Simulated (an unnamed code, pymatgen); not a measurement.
**Powder indexing, worked**

The list is the powder pattern of one crystalline phase, taken with X-rays of λ = 0.1173 Å. It contains Ti, Cl and F.

Calculated pattern (pymatgen): kinematic powder X-ray diffraction, neutral independent atoms without anomalous dispersion, Lorentz-polarisation factor of an unpolarised beam without monochromator, no thermal factor. Listed are the 25 strongest lines between 0° and 7°.

| 2θ (°) | I |
| --- | --- |
| 0.796 | 67.8 |
| 1.592 | 21.5 |
| 2.242 | 3.4 |
| 2.632 | 100.0 |
| 2.964 | 33.2 |
| 3.069 | 2.6 |
| 3.365 | 55.8 |
| 3.807 | 8.0 |
| 3.813 | 49.6 |
| 4.193 | 29.1 |
| 4.268 | 3.3 |
| 4.351 | 7.3 |
| 4.485 | 5.1 |
| 4.777 | 8.1 |
| 4.951 | 28.5 |
| 5.218 | 3.1 |
| 5.623 | 7.8 |
| 5.668 | 27.5 |
| 5.931 | 8.9 |
| 6.141 | 2.1 |
| 6.358 | 11.8 |
| 6.490 | 5.7 |
| 6.632 | 5.8 |
| 6.695 | 2.7 |
| 6.820 | 9.7 |

Find the lattice, the cell and the symmetry.

A cell with tetragonal axes accounts for every line: 1/d² = (h² + k²)/a² + l²/c². Least squares over the listed lines gives 1/a² = 0.097254 and 1/c² = 0.014027 Å⁻².

```
2θ (°)  1/d² obs  hkl  1/d² calc
 0.796   0.01403  001    0.01403
 1.592   0.05611  002    0.05611
 2.242   0.11127  101    0.11128
 2.632   0.15334  102    0.15336
 2.964   0.19445  110    0.19451
 3.069   0.20847  111    0.20854
 3.365   0.25061  112    0.25062
 3.807   0.32075  113    0.32075
 3.813   0.32176  104    0.32169
 4.193   0.38906  200    0.38902
 4.268   0.40309  201    0.40304
 4.351   0.41892  114    0.41894
 4.485   0.44510  202    0.44513
 4.777   0.50491  006    0.50498
```

(The table shows the first 14 lines; the rest index alike.) Cell: a = 3.207 Å, c = 8.443 Å; volume 86.8 Å³.

In the true structure no condition holds for general hkl: the lattice is primitive. Further conditions: hk0: h+k=2n (conditions on zones mark glide planes, those on rows screw axes). Absences alone leave P4/n and P4/nmm; intensities must choose among them.

The lines alone don't give the cell's content. In the model, 2 formula units of TiClF fill the cell, 14.5 Å³ a site, density 3.91 g/cm³.

Structure used (TiClF, P4/nmm (no. 129, origin choice 1)):

```
site  atom    x    y       z
  2c    Ti  1/2    0  0.8238
  2c    Cl  1/2    0  0.3202
  2a     F  1/2  1/2       0
```

The structure is made up (other elements in a known structure type) and was relaxed with DFT (PBEsol) in that symmetry; it need not be stable.

Wall times of the underlying runs (TiClF), all on 4 threads of Arm Neoverse V1, shared host:

| program | run | level | atoms | k-mesh | cutoff | wall time |
| --- | --- | --- | --- | --- | --- | --- |
| pymatgen | X-ray powder pattern | – | – | – | – | 1.4 s |
| unnamed code | cell relaxation | PBEsol | 6 | 7×7×4 | 420 eV | 26 s |

[Logs are printed without paths, hosts, clocks, repeated set-up lines and the standing remarks that a program may print on its own settings, such as how far it seeks lower states.]

[A formula made up here can match a known compound.]
